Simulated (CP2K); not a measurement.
**NEXAFS of trifluoroacetonitrile from linear-response TDDFT**

Aim: the absorption lines of gas-phase trifluoroacetonitrile (C K and N K edges), atom by atom, and how they depend on functional, basis and the core-level correction.

Program: CP2K 2026.2. Level of theory: linear-response TDDFT with core-valence separation, all-electron GAPW. Results are calculated unless marked as measured.

Report form: the programs' logs are mostly left out.

### Step 1. The starting structure

Bond lengths: N1–C2 1.165 Å, C2–C3 1.466 Å, C3–F4 1.356 Å, C3–F5 1.356 Å, C3–F6 1.356 Å. Angles: N1–C2–C3 180.0°, C2–C3–F4 111.4°, C2–C3–F5 111.4°, C2–C3–F6 111.4°, F4–C3–F5 107.5°, F4–C3–F6 107.5°, F5–C3–F6 107.5°.

### Step 2. Geometry

The start structure is a rough guess, built from the bonding pattern.

Input file run.inp:

```
&GLOBAL
  PROJECT mol
  RUN_TYPE GEO_OPT
  PRINT_LEVEL LOW
  PREFERRED_DIAG_LIBRARY SCALAPACK
&END GLOBAL
&MOTION
  &GEO_OPT
    OPTIMIZER BFGS
    MAX_ITER 60
    MAX_FORCE 6.0E-4
    MAX_DR 6.0E-3
    RMS_DR 3.0E-3
  &END GEO_OPT
&END MOTION
&FORCE_EVAL
  &DFT
    BASIS_SET_FILE_NAME BASIS_MOLOPT_UZH
    POTENTIAL_FILE_NAME POTENTIAL_UZH
    CHARGE 0
    &MGRID
      CUTOFF 320
      REL_CUTOFF 40
    &END MGRID
    &SCF
      EPS_SCF 1.0E-6
      MAX_SCF 60
    &END SCF
    &XC
      &XC_FUNCTIONAL PBE
      &END XC_FUNCTIONAL
    &END XC
  &END DFT
  &SUBSYS
    &CELL
      ABC 11 11 11
      PERIODIC XYZ
    &END CELL
    &TOPOLOGY
      &CENTER_COORDINATES
      &END CENTER_COORDINATES
    &END TOPOLOGY
    &COORD
      N     2.195200    0.023200    0.023700
      C     1.030400    0.010900    0.011100
      C    -0.435200   -0.004600   -0.004700
      F    -0.911300   -1.009900   -0.780100
      F    -0.941900   -0.176800    1.241200
      F    -0.937300    1.157200   -0.491100
    &END COORD
    &KIND N
      BASIS_SET TZV2P-MOLOPT-PBE-GTH-q5
      POTENTIAL GTH-PBE-q5
    &END KIND
    &KIND C
      BASIS_SET TZV2P-MOLOPT-PBE-GTH-q4
      POTENTIAL GTH-PBE-q4
    &END KIND
    &KIND F
      BASIS_SET TZV2P-MOLOPT-PBE-GTH-q7
      POTENTIAL GTH-PBE-q7
    &END KIND
  &END SUBSYS
&END FORCE_EVAL
```

The run is started by

```
> OMP_NUM_THREADS=2 cp2k.psmp -i run.inp -o run.out
```

The job ended after 2.8 min (2 threads of Arm Neoverse V1, shared host; peak memory 0.72 GiB).

The optimisation converged. Bond lengths (Å): N1–C2 1.163, C2–C3 1.485, C3–F4 1.354, C3–F5 1.355, C3–F6 1.362.

### Step 3. C K edge, PBEh(45%), aug-cc-pVDZ

One atom of each bonding pattern is excited: C2 (bonded to C and N) and C3 (bonded to C and 3 F).

Input file run.inp:

```
&GLOBAL
  PROJECT mol
  RUN_TYPE ENERGY
  PRINT_LEVEL LOW
  PREFERRED_DIAG_LIBRARY SCALAPACK
&END GLOBAL
&FORCE_EVAL
  &DFT
    BASIS_SET_FILE_NAME EMSL_BASIS_SETS
    POTENTIAL_FILE_NAME POTENTIAL
    AUTO_BASIS RI_XAS MEDIUM
    CHARGE 0
    &MGRID
      CUTOFF 300
      REL_CUTOFF 50
      NGRIDS 5
    &END MGRID
    &QS
      METHOD GAPW
    &END QS
    &POISSON
      PERIODIC NONE
      PSOLVER WAVELET
    &END POISSON
    &SCF
      SCF_GUESS ATOMIC
      EPS_SCF 1.0E-07
      MAX_SCF 60
    &END SCF
    &XC
      &XC_FUNCTIONAL
        &HYB_GGA_XC_PBEH
          _BETA 0.45
        &END HYB_GGA_XC_PBEH
      &END XC_FUNCTIONAL
      &HF
        FRACTION 0.45
        &MEMORY
          MAX_MEMORY 3600
        &END MEMORY
      &END HF
    &END XC
    &XAS_TDP
      &DONOR_STATES
        DEFINE_EXCITED BY_INDEX
        ATOM_LIST 2 3
        STATE_TYPES 1s 1s
        N_SEARCH 6
        LOCALIZE
      &END DONOR_STATES
      TAMM_DANCOFF T
      N_EXCITED 30
      GRID C 150 200
      &KERNEL
        RI_REGION 3
        &XC_FUNCTIONAL
          &HYB_GGA_XC_PBEH
            _BETA 0.45
          &END HYB_GGA_XC_PBEH
        &END XC_FUNCTIONAL
        &EXACT_EXCHANGE
          FRACTION 0.45
        &END EXACT_EXCHANGE
      &END KERNEL
    &END XAS_TDP
    &LOCALIZE
    &END LOCALIZE
  &END DFT
  &SUBSYS
    &CELL
      ABC 12 12 12
      PERIODIC NONE
    &END CELL
    &TOPOLOGY
      &CENTER_COORDINATES
      &END CENTER_COORDINATES
    &END TOPOLOGY
    &COORD
      N     2.194844    0.005070    0.036518
      C     1.033675    0.040806   -0.013243
      C    -0.451144    0.006332   -0.012563
      F    -0.896593   -1.023172   -0.771712
      F    -0.897487   -0.195242    1.250706
      F    -0.983295    1.166206   -0.489706
    &END COORD
    &KIND N
      BASIS_SET aug-cc-pVDZ
      POTENTIAL ALL
    &END KIND
    &KIND C
      BASIS_SET aug-cc-pVDZ
      POTENTIAL ALL
    &END KIND
    &KIND F
      BASIS_SET aug-cc-pVDZ
      POTENTIAL ALL
    &END KIND
  &END SUBSYS
&END FORCE_EVAL
```

Elapsed: 41 s, on 2 threads; peak memory 1.3 GiB.

138 basis functions. The leading line of an atom is its first one with 35 % of the strongest within 2.5 eV of its lowest line over the strength cut. The first lines with a strength over 0.0015, states within 0.01 eV together:

```csv
atom,energy (eV),states,"strength, one atom"
C2 (bonded to C and N),282.14,1,0.0484
,282.16,1,0.0486
,285.90,1,0.0053
,287.88,1,0.0057
,288.15,1,0.0082
,288.18,1,0.0075
,288.69,1,0.0031
C3 (bonded to C and 3 F),289.80,1,0.0526
,289.82,1,0.0525
,291.79,1,0.0731
,293.52,1,0.0056
,294.35,1,0.0540
,294.45,1,0.0453
,294.51,1,0.0217
```

On this uncorrected scale the thresholds (GW2X ionisation energy less its shift, from the run below) lie at C2 288.7 and C3 295.2 eV; lines above them are discretised continuum.

Broadened with Gaussians of full width 0.5 eV, alike atoms added (oscillator strength per eV; rows of zeros left out):

```csv
E (eV),sum,C2,C3
281.50,0.002,0.002,0.000
281.75,0.031,0.031,0.000
282.00,0.141,0.141,0.000
282.25,0.163,0.163,0.000
282.50,0.048,0.048,0.000
282.75,0.004,0.004,0.000
285.50,0.002,0.002,0.000
285.75,0.008,0.008,0.000
286.00,0.009,0.009,0.000
286.25,0.003,0.003,0.000
287.50,0.002,0.002,0.000
287.75,0.013,0.013,0.000
288.00,0.031,0.031,0.000
288.25,0.030,0.030,0.000
288.50,0.013,0.013,0.000
288.75,0.006,0.006,0.000
289.00,0.002,0.002,0.000
289.25,0.007,0.001,0.006
289.50,0.069,0.002,0.067
289.75,0.198,0.010,0.188
290.00,0.166,0.032,0.134
290.25,0.056,0.032,0.024
290.50,0.010,0.009,0.001
290.75,0.001,0.001,0.000
291.00,0.001,0.001,0.000
291.25,0.008,0.002,0.006
291.50,0.060,0.004,0.056
291.75,0.137,0.002,0.135
292.00,0.085,0.003,0.083
292.25,0.018,0.005,0.013
292.50,0.004,0.004,0.001
292.75,0.003,0.003,0.000
293.00,0.008,0.008,0.001
293.25,0.020,0.016,0.005
293.50,0.032,0.021,0.011
293.75,0.036,0.027,0.009
294.00,0.054,0.014,0.039
294.25,0.168,0.003,0.165
294.50,0.201,0.001,0.201
294.75,0.071,0.000,0.070
295.00,0.011,0.001,0.010
295.25,0.013,0.003,0.010
295.50,0.014,0.007,0.008
295.75,0.007,0.005,0.002
296.00,0.003,0.001,0.002
```

### Step 4. GW2X correction, C K edge

Changed: GW2X switched on. The orbitals of the earlier run with this functional and basis are copied in, so most of the SCF is skipped.

run.inp, as its differences from that of step 3:

```diff
@@ -25,3 +25,3 @@
     &SCF
-      SCF_GUESS ATOMIC
+      SCF_GUESS RESTART
       EPS_SCF 1.0E-07
@@ -64,2 +64,4 @@
       &END KERNEL
+      &GW2X
+      &END GW2X
     &END XAS_TDP
```

Elapsed: 17 s, on 2 threads; peak memory 1.3 GiB.

The closing ENERGY line (-428.507 Ha) differs from the SCF total energy (-430.081 Ha); it is printed after the GW2X step and isn't used here.

Against PBEh(45%) in aug-cc-pVDZ, the leading lines move by +6.78 eV (C2, to 288.92) and +6.98 eV (C3, to 296.78).

```
atom  GW2X shift (eV)  core ionisation energy (eV)  leading line (eV)  term value (eV)
  C2             6.78                       295.52             288.92             6.60
  C3             6.97                       302.20             296.78             5.42
```

### Step 5. N K edge, PBEh(45%), aug-cc-pVDZ

One atom of each bonding pattern is excited: N1 (bonded to C).

run.inp, as its differences from that of step 4:

```diff
@@ -45,4 +45,4 @@
         DEFINE_EXCITED BY_INDEX
-        ATOM_LIST 2 3
-        STATE_TYPES 1s 1s
+        ATOM_LIST 1
+        STATE_TYPES 1s
         N_SEARCH 6
@@ -52,3 +52,3 @@
       N_EXCITED 30
-      GRID C 150 200
+      GRID N 150 200
       &KERNEL
@@ -64,4 +64,2 @@
       &END KERNEL
-      &GW2X
-      &END GW2X
     &END XAS_TDP
```

Run time: 12 s. Hardware: 2 threads; peak memory 1.2 GiB; 19 s of CPU time.

138 basis functions. The leading line of an atom is its first one with 35 % of the strongest within 2.5 eV of its lowest line over the strength cut. The first lines with a strength over 0.0015, states within 0.01 eV together:

```csv
atom,energy (eV),states,"strength, one atom"
N1 (bonded to C),395.49,1,0.0569
,395.51,1,0.0567
,400.35,1,0.0027
,402.17,1,0.0028
,402.21,1,0.0021
,402.34,1,0.0120
,403.40,2,0.0056
```

On this uncorrected scale the thresholds (GW2X ionisation energy less its shift, from the run below) lie at N1 402.5 eV; lines above them are discretised continuum.

Broadened with Gaussians of full width 0.5 eV, alike atoms added (oscillator strength per eV; rows of zeros left out):

```
E (eV)    sum
395.00  0.014
395.25  0.107
395.50  0.212
395.75  0.107
396.00  0.014
400.00  0.001
400.25  0.005
400.50  0.004
400.75  0.001
401.75  0.002
402.00  0.014
402.25  0.031
402.50  0.021
402.75  0.004
403.00  0.002
403.25  0.009
403.50  0.012
403.75  0.005
404.00  0.001
405.00  0.002
405.25  0.011
405.50  0.022
405.75  0.018
406.00  0.015
406.25  0.014
406.50  0.010
406.75  0.003
407.00  0.003
407.25  0.006
407.50  0.002
409.00  0.001
409.25  0.002
```

### Step 6. GW2X correction, N K edge

Changed: GW2X switched on. The orbitals of the earlier run with this functional and basis are copied in, so most of the SCF is skipped.

run.inp, as its differences from that of step 5:

```diff
@@ -64,2 +64,4 @@
       &END KERNEL
+      &GW2X
+      &END GW2X
     &END XAS_TDP
```

Wall time 13 s (2 threads); peak memory 1.3 GiB.

The closing ENERGY line (-428.507 Ha) differs from the SCF total energy (-430.081 Ha); it is printed after the GW2X step and isn't used here.

Against PBEh(45%) in aug-cc-pVDZ, the leading line moves by +5.69 eV, to 401.18 eV.

```
atom  GW2X shift (eV)  core ionisation energy (eV)  leading line (eV)  term value (eV)
  N1             5.69                       408.19             401.18             7.01
```

### Step 7. Another functional, C K edge

Changed: functional from PBEh(45%) to PBE0.

run.inp, as its differences from that of step 3:

```diff
@@ -32,3 +32,2 @@
         &HYB_GGA_XC_PBEH
-          _BETA 0.45
         &END HYB_GGA_XC_PBEH
@@ -36,3 +35,3 @@
       &HF
-        FRACTION 0.45
+        FRACTION 0.25
         &MEMORY
@@ -57,3 +56,2 @@
           &HYB_GGA_XC_PBEH
-            _BETA 0.45
           &END HYB_GGA_XC_PBEH
@@ -61,3 +59,3 @@
         &EXACT_EXCHANGE
-          FRACTION 0.45
+          FRACTION 0.25
         &END EXACT_EXCHANGE
```

Run time: 40 s. Hardware: 2 threads; peak memory 1.2 GiB; 69 s of CPU time.

Against PBEh(45%) in aug-cc-pVDZ, the leading lines move by -5.35 eV (C2, to 276.79) and -5.97 eV (C3, to 283.83); the strength of C2's goes from 0.0484 to 0.0374.

### Step 8. GW2X on another functional, C K edge

Changed: functional from PBEh(45%) to PBE0 and GW2X switched on. The orbitals of the earlier run with this functional and basis are copied in, so most of the SCF is skipped.

run.inp, as its differences from that of step 3:

```diff
@@ -25,3 +25,3 @@
     &SCF
-      SCF_GUESS ATOMIC
+      SCF_GUESS RESTART
       EPS_SCF 1.0E-07
@@ -32,3 +32,2 @@
         &HYB_GGA_XC_PBEH
-          _BETA 0.45
         &END HYB_GGA_XC_PBEH
@@ -36,3 +35,3 @@
       &HF
-        FRACTION 0.45
+        FRACTION 0.25
         &MEMORY
@@ -57,3 +56,2 @@
           &HYB_GGA_XC_PBEH
-            _BETA 0.45
           &END HYB_GGA_XC_PBEH
@@ -61,5 +59,7 @@
         &EXACT_EXCHANGE
-          FRACTION 0.45
+          FRACTION 0.25
         &END EXACT_EXCHANGE
       &END KERNEL
+      &GW2X
+      &END GW2X
     &END XAS_TDP
```

The job ended after 17 s (2 threads; peak memory 1.3 GiB).

The closing ENERGY line (-428.490 Ha) differs from the SCF total energy (-430.081 Ha); it is printed after the GW2X step and isn't used here.

Against PBEh(45%) in aug-cc-pVDZ, the leading lines move by +8.61 eV (C2, to 290.75) and +8.10 eV (C3, to 297.90).

```csv
atom,GW2X shift (eV),core ionisation energy (eV),leading line (eV),term value (eV)
C2,13.96,295.22,290.75,4.47
C3,14.07,301.59,297.90,3.69
```

### Step 9. Another basis, C K edge

Changed: basis from aug-cc-pVDZ to pc-2.

run.inp, as its differences from that of step 3:

```diff
@@ -86,3 +86,3 @@
     &KIND N
-      BASIS_SET aug-cc-pVDZ
+      BASIS_SET pc-2
       POTENTIAL ALL
@@ -90,3 +90,3 @@
     &KIND C
-      BASIS_SET aug-cc-pVDZ
+      BASIS_SET pc-2
       POTENTIAL ALL
@@ -94,3 +94,3 @@
     &KIND F
-      BASIS_SET aug-cc-pVDZ
+      BASIS_SET pc-2
       POTENTIAL ALL
```

Elapsed: 49 s, on 2 threads; peak memory 1.7 GiB.

Against PBEh(45%) in aug-cc-pVDZ, the leading lines move by -0.36 eV (C2, to 281.78) and -0.22 eV (C3, to 289.58); the strength of C2's goes from 0.0484 to 0.0506.

```
                    atom  energy (eV)  states  strength, one atom
  C2 (bonded to C and N)       281.78       1              0.0506
                               281.80       1              0.0509
                               285.85       1              0.0084
                               289.27       1              0.0245
C3 (bonded to C and 3 F)       289.58       1              0.0536
                               289.59       1              0.0535
                               291.73       1              0.0879
                               293.53       1              0.0116
```

### Step 10. The C K edge level by level

```
           level  exact exchange (%)  C2 (eV)  C3 (eV)
            PBE0                  25   276.79   283.83
       PBEh(45%)                  45   282.14   289.80
     PBE0 + GW2X                  25   290.75   297.90
PBEh(45%) + GW2X                  45   288.92   296.78
```

Leading lines.

### Step 11. The N K edge level by level

| level | exact exchange (%) | N1 (eV) |
| --- | --- | --- |
| PBEh(45%) | 45 | 395.49 |
| PBEh(45%) + GW2X | 45 | 401.18 |

Leading lines.

### Step 12. Summary of results

```
C 1s ionisation energy, PBEh(45%) + GW2X  : C2 295.52 and C3 302.20 eV
N 1s ionisation energy, PBEh(45%) + GW2X  : N1 408.19 eV
C K edge, leading lines, PBEh(45%) + GW2X : C2 288.92 eV and C3 296.78 eV
N K edge, leading lines, PBEh(45%) + GW2X : N1 401.18 eV
```

**Reading.** With GW2X the ionisation energy of C2 follows the functional less (295.22 and 295.52 eV) than the term value does (4.47 and 6.60 eV). At the C K edge the leading line of C2 moves from 276.8 eV (PBE0) to 282.1 eV (PBEh(45%)); with GW2X it lies at 290.8 eV (PBE0) and 288.9 eV (PBEh(45%)). At PBEh(45%) + GW2X the leading lines run from C2 (bonded to C and N) to C3 (bonded to C and 3 F) over 7.86 eV. Lines are vertical, at one geometry, with no vibrational structure. GW2X ionisation energies and lines can be off by 1 to 2 eV either way, and a good line position may hide errors that cancel. These values hold no scalar relativity, about 0.1 eV for C 1s. Rydberg lines, and the discretised continuum above threshold, depend on the basis and the box.

[Logs are printed without paths, hosts, clocks, repeated set-up lines and the standing remarks that a program may print on its own settings, such as how far it seeks lower states.]

[Hosts, paths, dates, database ids (printed as entryN), source tags and the programs' standing remarks are cut or masked in the printed files.]
